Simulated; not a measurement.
**Quasiparticle gap of WSTe/WSTe (multilayer of trigonal-prismatic sheets)**

How far does one-shot GW move the PBE gap of WSTe/WSTe (multilayer of trigonal-prismatic sheets)?

Method: PBE, then G0W0 on it, plane waves, PAW.

## (1) Starting point

The cell holds 6 atoms: 2 W, 2 S and 2 Te. Its edges and angles: a = 3.367 Å, b = 3.367 Å, c = 47.000 Å, α = 90.0°, β = 90.0°, γ = 120.0°. Regions: layer 1 (WSTe), 3 atoms (1 W, 1 S and 1 Te); layer 2 (WSTe), 3 atoms (1 W, 1 S and 1 Te). Vacuum lies along c.

Structure file:

```cif
data_structure
_symmetry_space_group_name_H-M 'P 1'
_symmetry_Int_Tables_number 1
_cell_length_a 3.3675
_cell_length_b 3.3675
_cell_length_c 47.0000
_cell_angle_alpha 90.000
_cell_angle_beta 90.000
_cell_angle_gamma 120.000
_cell_volume 461.58
loop_
_atom_site_label
_atom_site_type_symbol
_atom_site_fract_x
_atom_site_fract_y
_atom_site_fract_z
_atom_site_occupancy
W1 W 0.33333 0.66667 0.43053 1
S2 S 0.66667 0.33333 0.46649 1
Te3 Te 0.66667 0.33333 0.39457 1
W4 W 0.66667 0.33333 0.56947 1
S5 S 0.33333 0.66667 0.60543 1
Te6 Te 0.33333 0.66667 0.53351 1
```

The start is a generated structure, not a measured one. At the settings of the band run the largest force is still 0.16 eV/Å. Spin-orbit coupling is left out unless a step names it. The Coulomb interaction is cut off across the vacuum.

## (2) Relaxing the structure

The structure is relaxed first.

This step: DFT, PBE-D3(BJ), plane waves, PAW; PAW set soft_1.

input.yaml

```yaml
crystal:
  lattice:
    - [3.3675, 0.0, 0.0]
    - [-1.68375, 2.9163405472, 0.0]
    - [0.0, 0.0, 47.0]
  atoms:
    - { symbol: W, position: [0.3333333333, 0.6666666667, 0.4305319149] }
    - { symbol: S, position: [0.6666666667, 0.3333333333, 0.4664893617] }
    - { symbol: Te, position: [0.6666666667, 0.3333333333, 0.3945744681] }
    - { symbol: W, position: [0.6666666667, 0.3333333333, 0.5694680851] }
    - { symbol: S, position: [0.3333333333, 0.6666666667, 0.6054255319] }
    - { symbol: Te, position: [0.3333333333, 0.6666666667, 0.5335106383] }
  periodic: [true, true, false]
kpoints:
  mp_grid: { grid: [9, 9, 1] }
hamiltonian:
  xc: pbe
  dispersion: d3bj
  pseudopotentials: { kind: paw, paw: { folder: soft_1 } }
scf:
  occupations: { method: fermi_dirac, width: 0.02 }
relax:
  f_tol: 0.01
  max_steps: 100
  cell: {}
```

Run with:

```sh
$ dft run input.yaml --threads 4 --pin off --max-ram 17510MiB --backend cpu --events-out ev --progress --plain --runs-dir out
```

Numbers of over 12 decimals in the logs are rounded to 6 here.

The program printed:

```text
Engine: dft, aarch64-unknown-linux-gnu
Pseudopotentials: kind: paw
Pseudopotential: W, paw, valence charge 14, recommended cutoff 420 eV (normal), soft_1/W.paw
Pseudopotential: S, paw, valence charge 6, recommended cutoff 420 eV (normal), soft_1/S.paw
Pseudopotential: Te, paw, valence charge 16, recommended cutoff 420 eV (normal), soft_1/Te.paw
Functional definition: PBE
  parameter kappa = 0.804
  parameter beta = 0.066725
  exchange = pbe_x(kappa = kappa, mu = beta*pi^2/3)
  correlation = pbe_c(beta = beta)
Crystal: 6 atoms, lattice volume = 461.577 Å³
Basis set: ecut = 420 eV, 9073 PW (Γ), exchange–correlation on 48×48×640 points (8 copies of the dense FFT grid, shifted against one another)
Bands: 44, of which v1, the nominal top of the filled ones, is band 36 counted from 1 (35 counted from 0)
Symmetry: 6 space group operations
Space group: P3m1 (ITA 156), of the structure as read, at distance tolerance 7.7e-5 Å
k-points: 12 of 81 (time reversal used)
Non-local potential: W, projectors of the file, l = 0: 3, l = 1: 2, l = 2: 2, l = 3: 1
Non-local potential: S, projectors of the file, l = 0: 2, l = 1: 2, l = 2: 1
Non-local potential: Te, projectors of the file, l = 0: 2, l = 1: 2, l = 2: 2, l = 3: 1
PAW form: soft (Blöchl's): semilocal exchange-correlation on the pseudo side does not see the compensation charge
PAW one-centre angular grid: W, 590 points (default); XC on 64 Gauss nodes
PAW one-centre angular grid: S, 110 points (default); XC on 64 Gauss nodes
PAW one-centre angular grid: Te, 590 points (default); XC on 64 Gauss nodes
Initial density: superposition of atomic densities (neutral atoms: chi_scale 0, normalization atom)
Initial wavefunctions: pseudopotential atomic-orbital guess
Functional: x = pbe(κ = 0.804, μ = 0.219515), c = pbe(β = 0.066725)
SCF iter   1: F=—  HF=-36540.188076 eV  |F-HF|=—  |Δ(HF+E_count)|=         —  Δρ=1.87e-2  dr2=3.96e0  ethr=3.10e-3  ⟨swp⟩=19.6  Hψ=4009  notcnv=0
preconditioner: auto → Resta (q_TF=auto, 2.002 Å⁻¹)  ε∞=2.7  [insulator: Δε(μ)=1.049 eV  Ē_g=7.993 eV  σ=0.020 eV  W_gap=1.00  n_scr=28 (ndim 8)  ℏωp=10.4 eV  f_vac=0.705  D(μ)=0.00/eV (n_scr^D=0)  ε∞_Penn≈2.7  vacuum switching on, ρ_ref=4.6e-3 e/Å³]
SCF iter   2: F=—  HF=-36540.115085 eV  |F-HF|=—  |Δ(HF+E_count)|=   7.30e-2  Δρ=1.60e-2  dr2=5.41e1  ethr=3.10e-3  ⟨swp⟩=5.2  Hψ=1204  notcnv=0  defer=22  recentre
preconditioner: auto → LDOS  [insulator: Δε(μ)=0.066 eV  Ē_g=7.682 eV  σ=0.020 eV  W_gap=0.61  n_scr=28 (ndim 8)  ℏωp=10.4 eV  f_vac=0.705  D(μ)=3.75/eV (n_scr^D=18)  ε∞_Penn≈2.8  β→1.0]
SCF iter   3: F=—  HF=-36539.778846 eV  |F-HF|=—  |Δ(HF+E_count)|=   3.36e-1  Δρ=1.36e-2  dr2=1.69e0  ethr=3.10e-3  ⟨swp⟩=4.1  Hψ=921  notcnv=0  defer=23
SCF iter   4: F=—  HF=-36539.792283 eV  |F-HF|=—  |Δ(HF+E_count)|=   1.34e-2  Δρ=7.93e-3  dr2=2.80e0  ethr=2.35e-3  ⟨swp⟩=3.7  Hψ=885  notcnv=0  defer=34
SCF iter   5: F=—  HF=-36539.525362 eV  |F-HF|=—  |Δ(HF+E_count)|=   2.67e-1  Δρ=3.04e-3  dr2=3.96e-1  ethr=2.35e-3  ⟨swp⟩=4.3  Hψ=921  notcnv=0  defer=34
SCF iter   6: F=—  HF=-36539.498358 eV  |F-HF|=—  |Δ(HF+E_count)|=   2.70e-2  Δρ=1.75e-3  dr2=2.76e-2  ethr=5.49e-4  ⟨swp⟩=3.9  Hψ=968  notcnv=0  defer=29
SCF iter   7: F=—  HF=-36539.499084 eV  |F-HF|=—  |Δ(HF+E_count)|=   7.27e-4  Δρ=1.05e-3  dr2=5.68e-3  ethr=3.84e-5  ⟨swp⟩=3.8  Hψ=1160  notcnv=0  defer=29
SCF iter   8: F=—  HF=-36539.499459 eV  |F-HF|=—  |Δ(HF+E_count)|=   3.75e-4  Δρ=4.00e-4  dr2=2.54e-3  ethr=7.88e-6  ⟨swp⟩=4.0  Hψ=1366  notcnv=0  defer=29
SCF iter   9: F=—  HF=-36539.499297 eV  |F-HF|=—  |Δ(HF+E_count)|=   1.62e-4  Δρ=2.02e-4  dr2=2.65e-4  ethr=3.53e-6  ⟨swp⟩=2.8  Hψ=740  notcnv=0  defer=29
SCF iter  10: F=—  HF=-36539.499262 eV  |F-HF|=—  |Δ(HF+E_count)|=   3.53e-5  Δρ=1.08e-4  dr2=4.98e-5  ethr=3.68e-7  ⟨swp⟩=3.8  Hψ=1218  notcnv=0  defer=29
SCF iter  11: F=—  HF=-36539.499190 eV  |F-HF|=—  |Δ(HF+E_count)|=   7.23e-5  Δρ=4.67e-5  dr2=1.05e-5  ethr=6.92e-8  ⟨swp⟩=3.5  Hψ=1067  notcnv=0  defer=29
SCF iter  12: F=—  HF=-36539.499198 eV  |F-HF|=—  |Δ(HF+E_count)|=   7.65e-6  Δρ=1.57e-5  dr2=7.58e-7  ethr=1.45e-8  ⟨swp⟩=2.8  Hψ=929  notcnv=0  defer=29
SCF iter  13: F=-36539.499199 eV  HF=-36539.499199 eV  |F-HF|=1.36e-7  |Δ(HF+E_count)|=   1.40e-6  Δρ=5.07e-6  dr2=9.36e-8  ethr=1.39e-10  ⟨swp⟩=6.0  Hψ=3012  notcnv=0
SCF 1 converged in 13 iterations: F = -36539.499199 eV  dr2 = 9.36e-8
  greatest PAW one-centre occupation: 0.999 electrons in one spin orbital (limit 2), on the W atom at site 3 (counted from 0), in its partial waves of l = 0
relax step   1: F+E_penalty+E_count = -36539.49919910 eV  Δ(F+E_penalty+E_count) = +0.000e0 eV  max|allowed force component| = 5.791e0 eV/Å  Δτ_max = 0.0000 Å  P = +1.498 N/m  Ω = 461.577 Å³  fix = [c, alpha, beta]  reactions: c +0.000 N/m  (13 SCF iters, dr2 threshold 1.00e-7 eV, accepted)
[... from here on, the SCF cycles and remarks between the steps are left out ...]
relax step   2: F+E_penalty+E_count = -36540.54619959 eV  Δ(F+E_penalty+E_count) = -1.047e0 eV  max|allowed force component| = 1.678e0 eV/Å  Δτ_max = 0.1989 Å  P = -5.031 N/m  Ω = 461.908 Å³  energy of the carried Pulay correction = -2.475e-5 eV  fix = [c, alpha, beta]  reactions: c -0.000 N/m  (18 SCF iters, dr2 threshold 6.00e-7 eV, accepted)
relax step   3: F+E_penalty+E_count = -36540.71798357 eV  Δ(F+E_penalty+E_count) = -1.718e-1 eV  max|allowed force component| = 5.559e-1 eV/Å  Δτ_max = 0.1234 Å  P = -1.005 N/m  Ω = 449.063 Å³  energy of the carried Pulay correction = +9.485e-4 eV  fix = [c, alpha, beta]  reactions: c -0.000 N/m  (11 SCF iters, dr2 threshold 6.00e-7 eV, accepted)
relax step   4: F+E_penalty+E_count = -36540.72635983 eV  Δ(F+E_penalty+E_count) = -8.376e-3 eV  max|allowed force component| = 3.547e-1 eV/Å  Δτ_max = 0.1898 Å  P = +0.976 N/m  Ω = 448.706 Å³  energy of the carried Pulay correction = +9.759e-4 eV  fix = [c, alpha, beta]  reactions: c +0.000 N/m  (10 SCF iters, dr2 threshold 6.00e-7 eV, accepted)
relax step   5: F+E_penalty+E_count = -36540.74265974 eV  Δ(F+E_penalty+E_count) = -1.630e-2 eV  max|allowed force component| = 3.117e-2 eV/Å  Δτ_max = 0.0800 Å  P = +0.182 N/m  Ω = 449.495 Å³  energy of the carried Pulay correction = +9.153e-4 eV  fix = [c, alpha, beta]  reactions: c +0.000 N/m  (10 SCF iters, dr2 threshold 6.00e-7 eV, accepted)
relax step   6: F+E_penalty+E_count = -36540.74346859 eV  Δ(F+E_penalty+E_count) = -8.088e-4 eV  max|allowed force component| = 7.899e-3 eV/Å  Δτ_max = 0.0443 Å  P = +0.004 N/m  Ω = 450.110 Å³  energy of the carried Pulay correction = +8.682e-4 eV  fix = [c, alpha, beta]  reactions: c +0.000 N/m  (10 SCF iters, dr2 threshold 6.07e-8 eV, accepted)
relax step   7: F+E_penalty+E_count = -36540.74372581 eV  Δ(F+E_penalty+E_count) = -2.572e-4 eV  max|allowed force component| = 1.879e-3 eV/Å  Δτ_max = 0.0156 Å  P = +0.003 N/m  Ω = 450.019 Å³  energy of the carried Pulay correction = +8.751e-4 eV  fix = [c, alpha, beta]  reactions: c +0.000 N/m  (13 SCF iters, accepted)
relax step   8: F+E_penalty+E_count = -36540.74285386 eV  Δ(F+E_penalty+E_count) = +8.720e-4 eV  max|allowed force component| = 2.060e-3 eV/Å  Δτ_max = 0.0000 Å  P = +0.001 N/m  Ω = 450.019 Å³  fix = [c, alpha, beta]  reactions: c +0.000 N/m  stress off target by 6.83e-4 N/m on what of the cell is left free  SCF on the basis re-selected at this cell (its energy is not comparable with the rows above)  (9 SCF iters)
basis re-selected at this cell: Δ(F+E_penalty+E_count) = +8.720e-4 eV, ΔP = -0.002 N/m vs the last step (what re-selecting the basis moved, of the pressure what is left beyond the Pulay correction that the steps carried, after the strain that the cell walked since its last selection, with what the two solves' SCF thresholds leave and, on support functions, any second-order correction that the steps lacked; it is no m [...]
SCF converged after 9 iterations
Free energy (F): -36540.742854 eV
Harris-Foulkes:  -36540.742854 eV  (|F-HF|=6.55e-11)
Internal energy: -36540.742665 eV  (E = F + TS)
E sigma→0 (E₀):  -36540.742759 eV
Entropy (-TS):   -0.000189 eV (-0.032 meV/atom)
Fermi energy:    -4.336914 eV
--- Per-component energies (eV) ---
  E_band       = -2038.118766
  E_kinetic    = 1403.197474
  E_local      = -382663.165494  (includes V_loc(G=0)·N_el)
  E_nonlocal   = 152.174749
  E_hartree    = 190520.650524
  E_xc         = -958.810793
  E_vxc        = -833.193889  (∫ρ·V_xc dr)
  E_paw        = -27716.799217  (= ΣΔE_a)
  E_vpaw       = -1138.432950  (= ΣTr[D̂ρ^β])
  E_aug_tail   = 0.000470  (compensation charges beyond the density's cutoff)
  E_ewald      = 182724.534954
  E_disp       = -2.525331  (pairwise vdW)
  E_smearing   = -0.000189  (= −TS)
  E_closure    = -0.000000  (closes the sum)
  Σ components = -36540.742854   (vs F -36540.742854, Δ=0.00e0)
--- Forces (eV/Å), atoms counted from 1 ---
  atom   1  W      0.00000000    -0.00000000    -0.00017172
  atom   2  S      0.00000000     0.00000000     0.00205993
  atom   3  Te    -0.00000000     0.00000000    -0.00028584
  atom   4  W      0.00000000     0.00000000    -0.00045606
  atom   5  S     -0.00000000     0.00000000     0.00038817
  atom   6  Te     0.00000000    -0.00000000    -0.00153426
  max |Σ_I F_I| component: 2.31e-7 eV/Å
--- 2D stress c σ (N/m, compression-positive) ---
        0.000683       0.000000       0.000000
        0.000000       0.000683       0.000000
        0.000000       0.000000       0.000000
  P = ½ c Tr σ = 0.0007 N/m
--- Relaxed structure (7 steps of the walk, 7 accepted, 1 SCFs on fresh bases) ---
  F+E_penalty+E_count = -36540.74285386 eV   max|allowed force component| = 2.060e-3 eV/Å   (the final SCF, on the basis selected at the relaxed cell)
  cell:  # Å, volume = 450.0194 Å³
    - [3.325075, 3.140111949955322e-18, 0]
    - [-1.662537, 2.879599, 0]
    - [0, 0, 47.0]
  atoms:
    - { symbol: W, position: [0.333333, 0.666667, 0.434140] }
    - { symbol: S, position: [0.666667, 0.333333, 0.465811] }
    - { symbol: Te, position: [0.666667, 0.333333, 0.393315] }
    - { symbol: W, position: [0.666667, 0.333333, 0.571977] }
    - { symbol: S, position: [0.333333, 0.666667, 0.603652] }
    - { symbol: Te, position: [0.333333, 0.666667, 0.531104] }
```

It took 53 s on 4 threads of Arm Neoverse V2, shared host; peak memory 0.86 GiB.

Relaxation path:

```csv
step,energy less that of the first step (eV),largest force component (eV/Å),volume (Å³)
1,0.0000,5.7906,461.58
2,-1.0470,1.6775,461.91
3,-1.2188,0.5559,449.06
4,-1.2272,0.3547,448.71
5,-1.2435,0.0312,449.50
6,-1.2443,0.0079,450.11
7,-1.2445,0.0019,450.02
8*,-1.2437,0.0021,450.02
```

Relaxation steps marked * repeat the geometry before them on a plane-wave basis chosen anew for their cell, so energy and pressure can jump there.

Forces are held to the 6 operations that the run works with; a distortion that breaks them can't arise in this run.

```csv
cell as run,before,after,change
a (Å),3.367,3.325,-1.3 %
b (Å),3.367,3.325,-1.3 %
```

The atoms that moved most (Å, along periodic axes as changes of fractional coordinates times the final cell, across vacuum about the mean position):

```csv
atom,dx,dy,dz,length
W1,0.000,0.000,0.170,0.170
W4,0.000,0.000,0.118,0.118
Te6,0.000,0.000,-0.113,0.113
S5,0.000,0.000,-0.083,0.083
Te3,0.000,0.000,-0.059,0.059
S2,0.000,0.000,-0.032,0.032
```

The relaxed structure:

```xyz
6
Lattice="3.3251 0.0000 0.0000 -1.6625 2.8796 0.0000 0.0000 0.0000 47.0000" Properties=species:S:1:pos:R:3
W     0.0000    1.9197   20.4046
S     1.6625    0.9599   21.8931
Te    1.6625    0.9599   18.4858
W     1.6625    0.9599   26.8829
S     0.0000    1.9197   28.3716
Te    0.0000    1.9197   24.9619
```

## (3) The PBE band structure

Levels along a band path and on the mesh show where this functional puts the band edges.

This step: DFT, PBE, plane waves, PAW; PAW set soft_1.

The cell differs from the one that the last finished run ended in (c 47.000 → 43.000 Å).

input.yaml

```yaml
crystal:
  lattice:
    - [3.325074579, 0.0, 0.0]
    - [-1.6625372895, 2.8795990548, 0.0]
    - [0.0, 0.0, 43.0]
  atoms:
    - { symbol: W, position: [0.3333333333, 0.6666666667, 0.429670881] }
    - { symbol: S, position: [0.6666666667, 0.3333333333, 0.4642884591] }
    - { symbol: Te, position: [0.6666666667, 0.3333333333, 0.3850485606] }
    - { symbol: W, position: [0.6666666667, 0.3333333333, 0.5803298186] }
    - { symbol: S, position: [0.3333333333, 0.6666666667, 0.6149514394] }
    - { symbol: Te, position: [0.3333333333, 0.6666666667, 0.535655175] }
  periodic: [true, true, false]
kpoints:
  mp_grid: { grid: [6, 6, 1] }
  band_path:
    path:
      - [0, 0, 0]
      - [0.5, 0, 0]
      - [0.3333333333333, 0.3333333333333, 0]
      - [0, 0, 0]
    npoints: 10
hamiltonian:
  xc: pbe
  pseudopotentials: { kind: paw, paw: { folder: soft_1 } }
scf:
  occupations: { method: fermi_dirac, width: 0.02 }
  n_extra_bands: 6
output:
  eigenvalues: true
  forces: true
  stress: true
  write_density: true
  write_potential: true
  elf: true
  volumetric_format: npy
```

The program printed:

```text
[...]
Crystal: 6 atoms, lattice volume = 411.720 Å³
Basis set: ecut = 420 eV, 8171 PW (Γ), exchange–correlation on 48×48×576 points (8 copies of the dense FFT grid, shifted against one another)
Bands: 42, of which v1, the nominal top of the filled ones, is band 36 counted from 1 (35 counted from 0)
Symmetry: 6 space group operations
[...]
k-points: 7 of 36 (time reversal used)
[...]
SCF iter   1: F=—  HF=-36539.207332 eV  |F-HF|=—  |Δ(HF+E_count)|=         —  Δρ=2.03e-2  dr2=7.35e0  ethr=3.10e-3  ⟨swp⟩=15.0  Hψ=1982  notcnv=0
[...]
SCF iter  17: F=-36538.216464 eV  HF=-36538.216464 eV  |F-HF|=1.96e-10  |Δ(HF+E_count)|=   6.63e-9  Δρ=1.39e-6  dr2=9.92e-9  ethr=1.39e-10  ⟨swp⟩=31.6  Hψ=3497  notcnv=0
SCF 1 converged in 17 iterations: F = -36538.216464 eV  dr2 = 9.92e-9
[...]
NSCF: frozen V_eff on 31 k-points
WARN: The output density's exchange-correlation potential varies sharply where the density is thin. Do not read a vacuum level from v_tot or v_xc, or from such a field of the output density. On a cell that repeats whose density bears no net charge and no dipole along the vacuum's axis use v_es (v_loc + v_h of the components); under efield.dipole_correction with no amplitude use v_es + v_field, which holds any externa [...]
SCF converged after 17 iterations
Free energy (F): -36538.216464 eV
[...]
Internal energy: -36538.216086 eV  (E = F + TS)
E sigma→0 (E₀):  -36538.216275 eV
Entropy (-TS):   -0.000378 eV (-0.063 meV/atom)
Fermi energy:    -4.347977 eV
[...]
--- Forces (eV/Å), atoms counted from 1 ---
  atom   1  W      0.00000000    -0.00000000    -0.07232913
  atom   2  S      0.00000000     0.00000000    -0.00357857
  atom   3  Te    -0.00000000     0.00000000    -0.15577029
  atom   4  W     -0.00000000     0.00000000     0.09058356
  atom   5  S     -0.00000000     0.00000000     0.11034357
  atom   6  Te     0.00000000    -0.00000000     0.03078865
  max |Σ_I F_I| component: 3.78e-5 eV/Å
--- 2D stress c σ (N/m, compression-positive) ---
        4.385747       0.000000       0.000000
       -0.000000       4.385747       0.000000
        0.000000       0.000000       0.000000
  P = ½ c Tr σ = 4.3857 N/m
--- Band table (eV; the first three rows and the last of 7) ---
  k-point 0: bands = [... 32 lower, -5.2866, -5.2866, -5.1872, -4.4164, -2.9026 (-2.9026°), -2.9026 (-2.9026°), -2.0026 (-2.0041°), -1.7903, ... 2 higher]
  k-point 1: bands = [... 32 lower, -6.1032, -5.6474, -5.5430, -4.7348, -3.4893, -2.9117, -2.8078, -2.2194 (-2.2194°), ... 2 higher]
  k-point 2: bands = [... 32 lower, -6.4883, -6.4346, -5.5183, -5.3213, -3.9875, -3.3868, -2.8214, -2.2208, ... 2 higher]
  k-point 6: bands = [... 32 lower, -7.6660, -6.6612, -5.8800, -4.7452, -4.1888, -3.2458, -3.0245, -2.2650, ... 2 higher]
  ° read free of the cell's end (the report's vacuum.weakly_bound_levels)
```

The job ended after 11 s (4 threads; peak memory 0.9 GiB).

Numbers from this step:

```
filled bands                    : 36
gap                             : 0.1312 eV
valence top at                  : Γ
conduction bottom at            : k = (0.200, 0.200, 0.000)
least direct gap                : 0.5564 eV
cell height                     : 43 Å
thickness between outer atoms   : 9.886 Å
ionisation potential (top face) : 5.703 eV
electron affinity (top face)    : 5.571 eV
```

Over mesh and path the gap is 0.131 eV, from k = Γ to k = (0.200, 0.200, 0.000). The least direct gap found is 0.556 eV, at k = (0.333, 0.333, 0.000). The program's warnings for this run: xc potential rough in thin density.

Electronic bands along the path, in eV, zero at the top of the highest nominally filled band:

```csv
point,band 33,band 34,band 35,band 36,band 37,band 38,band 39,band 40
Γ,-0.87,-0.87,-0.77,0.00,1.51,1.51,2.41,2.63
halfway,-2.14,-1.78,-1.10,-0.77,0.41,1.21,1.52,2.12
M,-2.14,-1.86,-0.98,-0.68,0.92,1.11,2.03,2.25
halfway,-2.68,-2.22,-1.57,-0.43,0.66,1.41,1.72,2.05
K,-3.25,-2.24,-1.46,-0.33,0.23,1.17,1.39,2.15
halfway,-1.98,-1.71,-1.67,-0.51,0.17,1.04,1.22,1.88
Γ,-0.87,-0.87,-0.77,0.00,1.51,1.51,2.41,2.63
```

Valence density in the ca plane at fractional y = 0.333, with atoms of S and Te and W within 0.2 Å of it. It is the smooth field of the valence electrons, not physical close to the nuclei.

Values in e/Å³, 5 rows by 16 columns, each cell a mean:
```
 0  0  0  0  0  0  1  3  0  0  1  0  0  0  0  2
 0  0  0  0  0  0  3 10  0  0  1  1  0  0  1  5
 0  0  0  0  0  0  1  3  0  0  1  0  0  0  0  3
 0  0  0  0  0  0  0  0  0  0  0  0  0  0  0  0
 0  0  0  0  0  0  0  0  0  0  0  0  0  0  0  0
```
Columns run along c (16.0 Å, from fractional 0.22 to 0.59 of the cell), rows up along a (3.3 Å). Atoms in or near the plane, at fractional coordinates: S at (0.46, 0.67), Te at (0.39, 0.67), W at (0.58, 0.67).

Electrostatic potential energy in the ca plane at fractional y = 0.333, with atoms of S and Te and W within 0.2 Å of it. With pseudopotentials it is smooth inside the atoms' cores, unlike the true potential.

Ten even steps from '0' (-47 eV) to '9' (-1 eV), each cell a mean:
```
99999999999999999742257888876578999988888533
99999999999999998525525899840016999999986100
99999999999999998349934899720105999999984000
99999999999999998438824899830005999999985000
99999999999999999632237888863248999999987311
99999999999999999875578877888789999987788766
99999999999999999998888765689999999875678998
99999999999999999999998755689999999865578999
99999999999999999987788876788999999876788888
```
Columns run along c (16.0 Å, from fractional 0.22 to 0.59 of the cell; values clipped at the 3rd and 97th percentile), rows up along a (3.3 Å). Atoms in or near the plane, at fractional coordinates: S at (0.46, 0.67), Te at (0.39, 0.67), W at (0.58, 0.67).

(Part 1 of 2 ends here.)

[Paths, hosts, dates, memory and timing lines, banners, echoed tables and standing remarks are left out of the program output.]

[Logs are printed without paths, hosts, clocks, repeated set-up lines and the standing remarks that a program may print on its own settings, such as how far it seeks lower states.]

[Runs of the session that timed out or met a known fault of the program may be left out.]

[Cells called generated may have been cut or substituted from an entry of the Crystallography Open Database or the Materials Project.]

[Hosts, paths, dates, database ids (printed as entryN), source tags and the programs' standing remarks are cut or masked in the printed files.]
